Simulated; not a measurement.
# Screened interactions in TiS2 (1T sheet)

Aim: U, U′ and J for the Ti t2g shell of TiS2 (1T sheet).

Program: an electronic-structure code. Level of theory: non-magnetic PBE, then constrained RPA, plane waves, PAW. Results are calculated unless marked as measured.

### Step 1. Starting point

The cell holds 3 atoms: 1 Ti and 2 S. Its edges and angles: a = 3.417 Å, b = 3.417 Å, c = 29.382 Å, α = 90.0°, β = 90.0°, γ = 120.0°. Vacuum lies along c.

The structure was relaxed with PBE. The structure was generated from a model, not taken from a measurement. The runs that relaxed it are not among those shown. The program's search for lower electronic states was switched off, so nothing shows that the state found is the lowest. The default PAW set here is soft_2. Its files were made with PBE. The Coulomb interaction is cut off across the vacuum.

### Step 2. PBE bands and orbital weights

This step: DFT, PBE, plane waves, PAW.

Contents of input.yaml:

```yaml
crystal:
  lattice:
    - [0.0, 2.41619581, 2.41619581]
    - [2.41619581, -2.41619581, 0.0]
    - [16.96351674, 16.96351674, -16.96351674]
  atoms:
    - { symbol: Ti, position: [0.0, 0.0, 0.3197713847] }
    - { symbol: S, position: [0.3333333333, 0.6666666667, 0.3680292444] }
    - { symbol: S, position: [0.6666666667, 0.3333333333, 0.2715135249] }
  periodic: [true, true, false]
kpoints:
  mp_grid: { grid: [12, 12, 1] }
  band_path:
    path:
      - [0.0, 0.0, 0.0]
      - [0.5, 0.0, 0.0]
      - [0.33333333, 0.33333333, 0.0]
      - [0.0, 0.0, 0.0]
    npoints: 10
hamiltonian:
  xc: pbe
scf:
  occupations: { method: gaussian, width: 0.08 }
  n_extra_bands: 19
  max_iter: 150
  lower_state_search: "off"
output:
  eigenvalues: true
  forces: true
  stress: true
  fatbands: true
  write_density: true
  write_potential: true
  elf: true
  volumetric_format: npy
```

The run is started by

```
> dft run input.yaml --threads 8 --pin off --max-ram 14745MiB --backend cpu --events-out ev --progress --plain --runs-dir out
```

Numbers of over 12 decimals in the logs are rounded to 6 here.

Log:

```text
scf.n_extra_bands = 19 over 12 filled bands (N_el = 24.0): the run solves 31 bands
Engine: dft, aarch64-unknown-linux-gnu
Pseudopotentials: kind: paw
Pseudopotential: Ti, paw, valence charge 12, recommended cutoff 420 eV (normal), Ti.paw
Pseudopotential: S, paw, valence charge 6, recommended cutoff 420 eV (normal), S.paw
Functional definition: PBE
  parameter kappa = 0.804
  parameter beta = 0.066725
  exchange = pbe_x(kappa = kappa, mu = beta*pi^2/3)
  correlation = pbe_c(beta = beta)
Crystal: 3 atoms, lattice volume = 297.099 Å³
Basis set: ecut = 420 eV, 5811 PW (Γ), exchange–correlation on 48×48×400 points (8 copies of the dense FFT grid, shifted against one another)
Bands: 31, of which v1, the nominal top of the filled ones, is band 12 counted from 1 (11 counted from 0)
Symmetry: 12 space group operations
Space group: P-3m1 (ITA 164), of the structure as read, at distance tolerance 6.7e-5 Å
k-points: 19 of 144
Non-local potential: Ti, projectors of the file, l = 0: 3, l = 1: 2, l = 2: 3, l = 3: 1
Non-local potential: S, projectors of the file, l = 0: 2, l = 1: 2, l = 2: 2
PAW form: soft (Blöchl's): semilocal exchange-correlation on the pseudo side does not see the compensation charge
PAW one-centre angular grid: Ti, 590 points (default); XC on 64 Gauss nodes
PAW one-centre angular grid: S, 110 points (default); XC on 64 Gauss nodes
Initial density: superposition of atomic densities (neutral atoms: chi_scale 0, normalization atom), corrected by the library's trained network
Initial wavefunctions: pseudopotential atomic-orbital guess
Functional: x = pbe(κ = 0.804, μ = 0.219515), c = pbe(β = 0.066725)
SCF iter   1: F=—  HF=-4307.693381 eV  |F-HF|=—  |Δ(HF+E_count)|=         —  Δρ=1.57e-3  dr2=1.58e-2  ethr=1.77e-3  ⟨swp⟩=10.3  Hψ=4613  notcnv=0  defer=136
preconditioner: auto → LDOS  [insulator: Δε(μ)=0.107 eV  Ē_g=12.545 eV  σ=0.080 eV  W_gap=0.64  n_scr=16 (ndim 8)  ℏωp=8.6 eV  f_vac=0.771  D(μ)=0.38/eV (n_scr^D=4)  ε∞_Penn≈1.5  β→1.0]
SCF iter   2: F=—  HF=-4307.708138 eV  |F-HF|=—  |Δ(HF+E_count)|=   1.48e-2  Δρ=4.41e-3  dr2=1.38e-1  ethr=6.59e-5  ⟨swp⟩=3.6  Hψ=1199  notcnv=0  defer=266
SCF iter   3: F=—  HF=-4307.692885 eV  |F-HF|=—  |Δ(HF+E_count)|=   1.53e-2  Δρ=4.15e-4  dr2=8.22e-4  ethr=6.59e-5  ⟨swp⟩=2.8  Hψ=636  notcnv=0  defer=266
SCF iter   4: F=—  HF=-4307.692773 eV  |F-HF|=—  |Δ(HF+E_count)|=   1.12e-4  Δρ=7.51e-5  dr2=3.94e-5  ethr=3.42e-6  ⟨swp⟩=2.8  Hψ=647  notcnv=0  defer=266
SCF iter   5: F=—  HF=-4307.692611 eV  |F-HF|=—  |Δ(HF+E_count)|=   1.63e-4  Δρ=2.25e-5  dr2=2.34e-6  ethr=1.64e-7  ⟨swp⟩=3.4  Hψ=739  notcnv=0  defer=266
iter 6 met the thresholds in force, and the SCF goes on: an eigenvalue changes by 11.62 meV, over its tolerance of 10.00 meV (output.eigenvalues, Limitations)
SCF iter   6: F=-4307.692612 eV  HF=-4307.692611 eV  |F-HF|=2.08e-7  |Δ(HF+E_count)|=   7.57e-7  Δρ=3.87e-6  dr2=2.41e-8  ethr=4.17e-10  ⟨swp⟩=28.7  Hψ=7936  notcnv=0
iter 7 met the thresholds in force, and the SCF goes on: an eigenvalue changes by 11.70 meV, over its tolerance of 10.00 meV (output.eigenvalues, Limitations)
SCF iter   7: F=-4307.692612 eV  HF=-4307.692611 eV  |F-HF|=7.38e-8  |Δ(HF+E_count)|=   1.44e-7  Δρ=9.51e-7  dr2=2.54e-9  ethr=1.00e-10  ⟨swp⟩=15.3  Hψ=4054  notcnv=0
Mixer restart at iter 7: flushing history
SCF iter   8: F=-4307.692611 eV  HF=-4307.692612 eV  |F-HF|=5.61e-8  |Δ(HF+E_count)|=   8.23e-8  Δρ=2.82e-6  dr2=5.98e-8  ethr=1.06e-11  ⟨swp⟩=15.7  Hψ=4409  notcnv=0
SCF 1 converged in 8 iterations: F = -4307.692611 eV  dr2 = 5.98e-8
  greatest PAW one-centre occupation: 0.999 electrons in one spin orbital (limit 2), on the Ti atom at site 0 (counted from 0), in its partial waves of l = 0
NSCF: frozen V_eff on 31 k-points
SCF converged after 8 iterations
an eigenvalue changed by more than its tolerance at an iteration that met the thresholds in force, so the SCF went on 2 times, its first undamped step at iteration 7: the last check found none over its tolerance
Free energy (F): -4307.692611 eV
Harris-Foulkes:  -4307.692612 eV  (|F-HF|=5.61e-8)
Internal energy: -4307.690978 eV  (E = F + TS)
E sigma→0 (E₀):  -4307.691795 eV
Entropy (-TS):   -0.001634 eV (-0.545 meV/atom)
Fermi energy:    -5.774018 eV
--- Per-component energies (eV) ---
  E_band       = -541.028041
  E_kinetic    = 484.589450
  E_local      = -32396.840251  (includes V_loc(G=0)·N_el)
  E_nonlocal   = 62.576963
  E_hartree    = 15892.170583
  E_xc         = -292.122490
  E_vxc        = -297.315374  (∫ρ·V_xc dr)
  E_paw        = -2246.701302  (= ΣΔE_a)
  E_vpaw       = -178.358351  (= ΣTr[D̂ρ^β])
  E_aug_tail   = 0.000134  (compensation charges beyond the density's cutoff)
  E_ewald      = 14188.635935
  E_smearing   = -0.001634  (= −TS)
  E_closure    = -0.000000  (closes the sum)
  Σ components = -4307.692611   (vs F -4307.692611, Δ=0.00e0)
--- Forces (eV/Å), atoms counted from 1 ---
  atom   1  Ti     0.00000000     0.00000000     0.00000000
  atom   2  S      0.00178238     0.00178238    -0.00178238
  atom   3  S     -0.00178238    -0.00178238     0.00178238
  max |Σ_I F_I| component: 2.32e-17 eV/Å
--- 2D stress c σ (N/m, compression-positive) ---
       -0.032663       0.016331      -0.016331
        0.016331      -0.032663      -0.016331
       -0.016331      -0.016331      -0.032663
  P = ½ c Tr σ = -0.0490 N/m
--- Band table (eV; the first three rows and the last of 19) ---
  k-point 0: bands = [... 8 lower, -8.5707, -7.1904, -5.7904, -5.7904, -5.3583, -5.3583, -4.7061, -2.1891, ... 15 higher]
  k-point 1: bands = [... 8 lower, -8.5417, -6.9876, -6.4830, -6.1844, -5.1871, -4.9798, -4.5506, -2.4831, ... 15 higher]
  k-point 2: bands = [... 8 lower, -8.4736, -7.5917, -6.7411, -6.6639, -5.2434, -4.5637, -4.2816, -2.9046, ... 15 higher]
  k-point 18: bands = [... 8 lower, -9.8093, -8.4209, -8.1824, -8.1824, -4.6911, -4.1995, -4.1995, -2.5977, ... 15 higher]
  ° read free of the cell's end (the report's vacuum.weakly_bound_levels)
```

Wall time 3.7 s (8 threads of Arm Neoverse V2, shared host); peak memory 0.85 GiB; 27 s of CPU time.

Reading the cycles: dr2 is the Hartree energy of the density residual (eV), the measure of convergence; HF is the Harris–Foulkes estimate of the energy, which meets the free energy F at convergence.

Numbers from this step:

```
filled bands         : 12
gap                  : 0.07027 eV
valence top at       : Γ
conduction bottom at : M
least direct gap     : 0.4321 eV
```

The gap is indirect, with the least direct gap 0.36 eV higher.

Electronic bands along the path, in eV, zero at the Fermi level:

```tsv
point	band 9	band 10	band 11	band 12	band 13	band 14	band 15	band 16
Γ	-2.80	-1.42	-0.02	-0.02	0.42	0.42	1.07	3.58
halfway	-2.90	-2.65	-1.23	-1.05	0.36	1.43	1.68	2.87
M	-2.84	-2.74	-1.93	-1.42	0.05	1.44	1.82	3.56
halfway	-2.95	-2.81	-2.36	-2.03	0.71	1.51	1.69	3.05
K	-4.04	-2.65	-2.41	-2.41	1.08	1.57	1.57	3.18
halfway	-3.23	-2.52	-2.04	-1.08	0.76	1.26	1.77	2.80
Γ	-2.80	-1.42	-0.02	-0.02	0.42	0.42	1.07	3.58
```

Of the projections kept (Ti 3d, S 3p), the largest for each band there; the rest of the weight can lie on other orbitals:

```tsv
point	band 9	band 10	band 11	band 12	band 13	band 14	band 15	band 16
Γ	Ti 3d 0.52	S 3p 0.99	S 3p 0.99	S 3p 0.99	Ti 3d 0.98	Ti 3d 0.98	Ti 3d 0.74	S 3p 0.52
M	S 3p 0.60	S 3p 0.55	S 3p 0.97	S 3p 0.97	Ti 3d 0.80	Ti 3d 1.00	Ti 3d 0.88	Ti 3d 0.54
K	S 3p 0.74	S 3p 0.97	S 3p 0.70	S 3p 0.70	Ti 3d 0.92	Ti 3d 0.79	Ti 3d 0.79	Ti 3d 0.58
Γ	Ti 3d 0.52	S 3p 0.99	S 3p 0.99	S 3p 0.99	Ti 3d 0.98	Ti 3d 0.98	Ti 3d 0.74	S 3p 0.52
```

Valence density in the ca plane at fractional y = 0.000, with atoms of Ti within 0.2 Å of it. It is the smooth field of the valence electrons, not physical close to the nuclei.

Ten steps, logarithmic in the rise over the least value, from '0' (0.00 × 1e0 e/Å³) to '9' (9.64 × 1e0 e/Å³), each cell a mean:
```
00000000000000000001126898521100000000000000
00000000000000000011223676322110000000000000
00000000000000000012333232333210000000000000
00000000000000000123333222333321000000000000
00000000000000000123333222333321000000000000
00000000000000000122333222333211000000000000
00000000000000000012223444322210000000000000
00000000000000000001125787421100000000000000
00000000000000000001126999621100000000000000
```
Columns run along c (16.0 Å, from fractional 0.02 to 0.57 of the cell), rows up along a (3.4 Å). Atoms in or near the plane, at fractional coordinates: Ti at (0.32, 0.00).

Electrostatic potential energy in the ca plane at fractional y = 0.000, with atoms of Ti within 0.2 Å of it. With pseudopotentials it is smooth inside the atoms' cores, unlike the true potential.

Ten even steps from '0' (-35 eV) to '9' (0 eV), each cell a mean:
```
99999999999999999999861000168999999999999999
99999999999999999999874101578999999999999999
99999999999999999998887656788899999999999999
99999999999999999998778888877899999999999999
99999999999999999987778888877889999999999999
99999999999999999998888777888899999999999999
99999999999999999999886424688999999999999999
99999999999999999999872000378999999999999999
99999999999999999999860000168999999999999999
```
Columns run along c (16.0 Å, from fractional 0.02 to 0.57 of the cell; values clipped at the 3rd and 97th percentile), rows up along a (3.4 Å). Atoms in or near the plane, at fractional coordinates: Ti at (0.32, 0.00).

### Step 3. Constrained RPA: Ti t2g + anion p, bands v6 to c3, 6×6×1 mesh, medium accuracy

Constrained RPA screens the interaction with every transition except those inside the target bands, which a later many-body model would treat itself.

This step: constrained RPA on PBE, plane waves, PAW.

input.yaml, the sections that differ from step 2:

```yaml
kpoints:
  mp_grid: { grid: [12, 12, 1] }
output:
  crpa:
    kmesh: [6, 6, 1]
    target_bands: [v6, c3]
    projections:
      - { species: Ti, l: d, shell: 3, orbitals: [dxz, dyz, dxy] }
      - { species: S, l: p, shell: 3 }
  local_orbitals:
    kmesh: [12, 12, 1]
    orbitals:
      - { species: Ti, l: d, shell: 3, orbitals: [dxz, dyz, dxy] }
      - { species: S, l: p, shell: 3 }
    window: { bands: [v6, c3] }
    seedname: lo
# crystal, hamiltonian, scf: as in step 2
```

Log:

```text
[...]
Crystal: 3 atoms, lattice volume = 297.099 Å³
Basis set: ecut = 420 eV, 5811 PW (Γ)
Bands: 31, of which v1, the nominal top of the filled ones, is band 12 counted from 1 (11 counted from 0)
Symmetry: 12 space group operations
[...]
k-points: 19 of 144
[...]
SCF iter   1: F=—  HF=-4307.693261 eV  |F-HF|=—  |Δ(HF+E_count)|=         —  Δρ=1.58e-3  dr2=1.61e-2  ethr=1.77e-3  ⟨swp⟩=10.3  Hψ=4626  notcnv=0  defer=136
[...]
SCF iter   6: F=-4307.692666 eV  HF=-4307.692665 eV  |F-HF|=8.32e-8  |Δ(HF+E_count)|=   6.43e-7  Δρ=4.24e-6  dr2=2.61e-8  ethr=4.17e-10  ⟨swp⟩=18.1  Hψ=5734  notcnv=0
SCF 1 converged in 6 iterations: F = -4307.692666 eV  dr2 = 2.61e-8
[...]
NSCF: frozen V_eff on 22 k-points
[...]
cRPA screening: q 1/36
cRPA screening: q 2/36
cRPA screening: q 6/36 (q-point 3)
cRPA screening: q 10/36 (q-point 4)
cRPA screening: q 12/36 (q-point 8)
cRPA screening: q 14/36 (q-point 9)
cRPA screening: q 18/36 (q-point 10)
cRPA screening: q 22/36 (q-point 11)
cRPA screening: q 26/36 (q-point 12)
cRPA screening: q 28/36 (q-point 15)
cRPA screening: q 30/36 (q-point 16)
cRPA screening: q 34/36 (q-point 17)
cRPA screening: q 36/36 (q-point 22)
SCF converged after 6 iterations
Free energy (F): -4307.692666 eV
[...]
Internal energy: -4307.691033 eV  (E = F + TS)
E sigma→0 (E₀):  -4307.691849 eV
Entropy (-TS):   -0.001633 eV (-0.544 meV/atom)
Fermi energy:    -5.773668 eV
[...]
--- Band table (eV; the first three rows and the last of 19) ---
  k-point 0: bands = [... 8 lower, -8.5703, -7.1901, -5.7901, -5.7901, -5.3580, -5.3580, -4.7057, -2.1888, ... 15 higher]
  k-point 1: bands = [... 8 lower, -8.5414, -6.9874, -6.4826, -6.1840, -5.1867, -4.9795, -4.5502, -2.4828, ... 15 higher]
  k-point 2: bands = [... 8 lower, -8.4732, -7.5914, -6.7408, -6.6636, -5.2431, -4.5633, -4.2812, -2.9043, ... 15 higher]
  k-point 18: bands = [... 8 lower, -9.8089, -8.4206, -8.1821, -8.1821, -4.6907, -4.1991, -4.1991, -2.5973, ... 15 higher]
  the weakly bound empty levels are not read free of the cell's end (no_gap_told)
--- cRPA (band scheme, projected local orbitals): target bands 7..15 (1-based), 9 Wannier function(s), 6×6×1 mesh, 30 bands' worth read of 35 solved, ecut_chi 136.0 eV, v(q+G=0) probe_charge, pair densities all_electron ---
  χ-basis size per q: N_G = 1055..1105
  window electrons = 12.0000, filled by tetrahedron_uncorrected; constrained ε̄⁻¹(q = 0, 0) head = 0.701566; min gauge Gram eig = 0.4412
  Kanamori averages over each shell's own Wannier functions (sites counted from 0, functions from 1):
  Each shell's averages of U are screened by what lies outside the whole window alone: parameters of one model of all the shells.
    Site 0, 3D, 3 of 5 d orbitals (Wannier functions 1, 2, 3; wannier90's mr 2, 3, 5):
      screened: U = 5.4306 eV, U' = 4.4880 eV, J = 0.4643 eV
      screened, to within: U = 1.6e-2 eV, U' = 1.6e-2 eV, J = 7.4e-4 eV
      bare: V = 16.1561 eV, V' = 14.9633 eV, J = 0.5848 eV
    Site 1, 3P, 3 of 3 p orbitals (Wannier functions 4, 5, 6; wannier90's mr 1, 2, 3):
      screened: U = 4.8971 eV, U' = 3.9747 eV, J = 0.3747 eV
      screened, to within: U = 9.3e-3 eV, U' = 9.3e-3 eV, J = 7.7e-4 eV
      bare: V = 11.7541 eV, V' = 10.2275 eV, J = 0.5910 eV
    Site 2, 3P, 3 of 3 p orbitals (Wannier functions 7, 8, 9; wannier90's mr 1, 2, 3):
      screened: U = 4.8971 eV, U' = 3.9747 eV, J = 0.3747 eV
      screened, to within: U = 9.3e-3 eV, U' = 9.3e-3 eV, J = 7.7e-4 eV
      bare: V = 11.7541 eV, V' = 10.2275 eV, J = 0.5910 eV
  Hermiticity witness max|P − P†| over intra, direct and exchange elements: 1.24e-14 eV (screened), 8.88e-16 eV (bare)
  Reality witness max|Im| over intra, direct and exchange elements: 5.95e-12 eV (screened), 1.96e-11 eV (bare)
```

It took 93 s on 8 threads; peak memory 2.6 GiB.

This step gave:

* U: 5.431 eV
* U prime (inter-orbital): 4.488 eV
* J: 0.4643 eV
* bare V: 16.16 eV
* bare J: 0.5848 eV
* stated bound on U: 0.01534 eV
* U over bare V: 0.3361
* electrons in the window: 12
* head of the constrained inverse dielectric matrix: 0.7016
* least eigenvalue of the projection's overlap: 0.4412
* target functions: 9
* bands in the sums: 30
* r.m.s. miss of the model bands: 3.77e-4 eV
* width of the target bands: 7.027 eV
* weight of the projected orbitals in the window: 0.9558

On the Ti t2g shell, screening brings the on-site interaction from 16.2 eV down to U = 5.43 eV.

Kanamori averages over each shell's functions. Crpa shells, by row:

```tsv
site	element	shell	orbitals	U (eV)	U' (eV)	J (eV)	bare V (eV)	bare V' (eV)	bare J (eV)	bound on U (eV)
1	Ti	3D	3	5.431	4.488	0.4643	16.16	14.96	0.5848	0.01534
2	S	3P	3	4.897	3.975	0.3747	11.75	10.23	0.591	0.009299
3	S	3P	3	4.897	3.975	0.3747	11.75	10.23	0.591	0.009299
```

Projected local orbitals of the target window. The electronic bands at the labelled points (eV, zero at the Fermi level; v1 is the highest filled band, c1 the lowest empty one):

```tsv
point	v4	v3	v2	v1	c1	c2	c3
Γ	-2.80	-1.42	-0.02	-0.02	0.42	0.42	1.07
halfway	-2.90	-2.65	-1.23	-1.05	0.36	1.43	1.68
M	-2.84	-2.74	-1.93	-1.42	0.05	1.44	1.82
halfway	-2.95	-2.81	-2.36	-2.03	0.71	1.51	1.69
K	-4.04	-2.65	-2.41	-2.41	1.08	1.57	1.57
halfway	-3.23	-2.52	-2.04	-1.09	0.76	1.26	1.77
Γ	-2.80	-1.42	-0.02	-0.02	0.42	0.42	1.07
```

The same for Kohn-Sham, solved directly:

```tsv
point	v4	v3	v2	v1	c1	c2	c3
Γ	-2.80	-1.42	-0.02	-0.02	0.42	0.42	1.07
M	-2.84	-2.74	-1.93	-1.42	0.05	1.44	1.82
K	-4.04	-2.65	-2.41	-2.41	1.08	1.57	1.57
Γ	-2.80	-1.42	-0.02	-0.02	0.42	0.42	1.07
```

The first set of electronic bands as a text plot (rows in eV):

```
    1.7 |       +++++++++++++++++++++++++++++++++++++++++++
    1.4 |   ++++++++++++++++++++++++         +++++++++     ++
    1.1 |+++  ++                     ++++++++++       +++++  ++++
    0.8 |   ++                     ++          ++++++++++++++
    0.5 |+++++++++++            +++                          ++++
    0.2 |           ++++++++  ++
   -0.1 |***                ++                                  *
   -0.4 | ****                                               ***
   -0.7 |     **                                           **
   -1.0 |   ********                                *********
   -1.3 | ****    ****                            **     **  ***
   -1.5 |*    **      **********               ***    ***       *
   -1.8 |               ***********                      **
   -2.1 |       **                ****     ****     **
   -2.4 |                          **********     *******
   -2.7 |*******************************************     ********
   -3.0 | ****    **  ******       **          *****  ***    ***
   -3.3 |     **    **               *       **     **     **
   -3.6 |       **                    **   **       **   **
   -3.9 |         ********              ***       *******
   -4.2 |     ****  **    **************************     **
   -4.5 |*****        **              **   ****            ******
   -4.8 |               **         ***
   -5.1 |                 *********
         Γ                   M           K                      Γ
```

Onsite levels, by row:

```tsv
orbital	level less Fermi level (eV)
Ti1 dxz	0.4105
Ti1 dyz	0.4105
Ti1 dxy	0.4105
S2 pz	-2.462
S2 px	-2.462
S2 py	-2.462
S3 pz	-2.462
S3 px	-2.462
S3 py	-2.462
```

Largest distinct elements between sites. Hoppings, by row:

```tsv
from	to	cell	distance (Å)	t (eV)
Ti1 dxz	S2 px	-1 -1 0	2.429	0.8354
S3 py	S2 py	1 -1 0	4.859	0.6085
Ti1 dxy	Ti1 dxy	0 1 0	3.417	-0.4071
S3 px	S2 px	0 0 0	3.455	0.3089
S2 py	S2 px	0 -1 0	3.417	-0.2595
S3 px	S3 px	0 -1 0	3.417	0.2534
S2 py	S2 pz	-1 0 0	3.417	0.133
Ti1 dxz	Ti1 dxz	0 1 0	3.417	0.1145
S3 py	Ti1 dxz	0 -1 0	4.193	-0.098
Ti1 dyz	Ti1 dxz	0 -1 0	3.417	-0.0934
Ti1 dxy	S3 px	-1 -2 0	5.409	-0.0933
S3 pz	S3 pz	0 1 0	3.417	-0.0829
```

(Continued in part 2 of 2.)

[Paths, hosts, dates, memory and timing lines, banners, echoed tables and standing remarks are left out of the program output.]

[Logs are printed without paths, hosts, clocks, repeated set-up lines and the standing remarks that a program may print on its own settings, such as how far it seeks lower states.]

[Runs of the session that timed out or met a known fault of the program may be left out.]

[Hosts, paths, dates, database ids (printed as entryN), source tags and the programs' standing remarks are cut or masked in the printed files.]
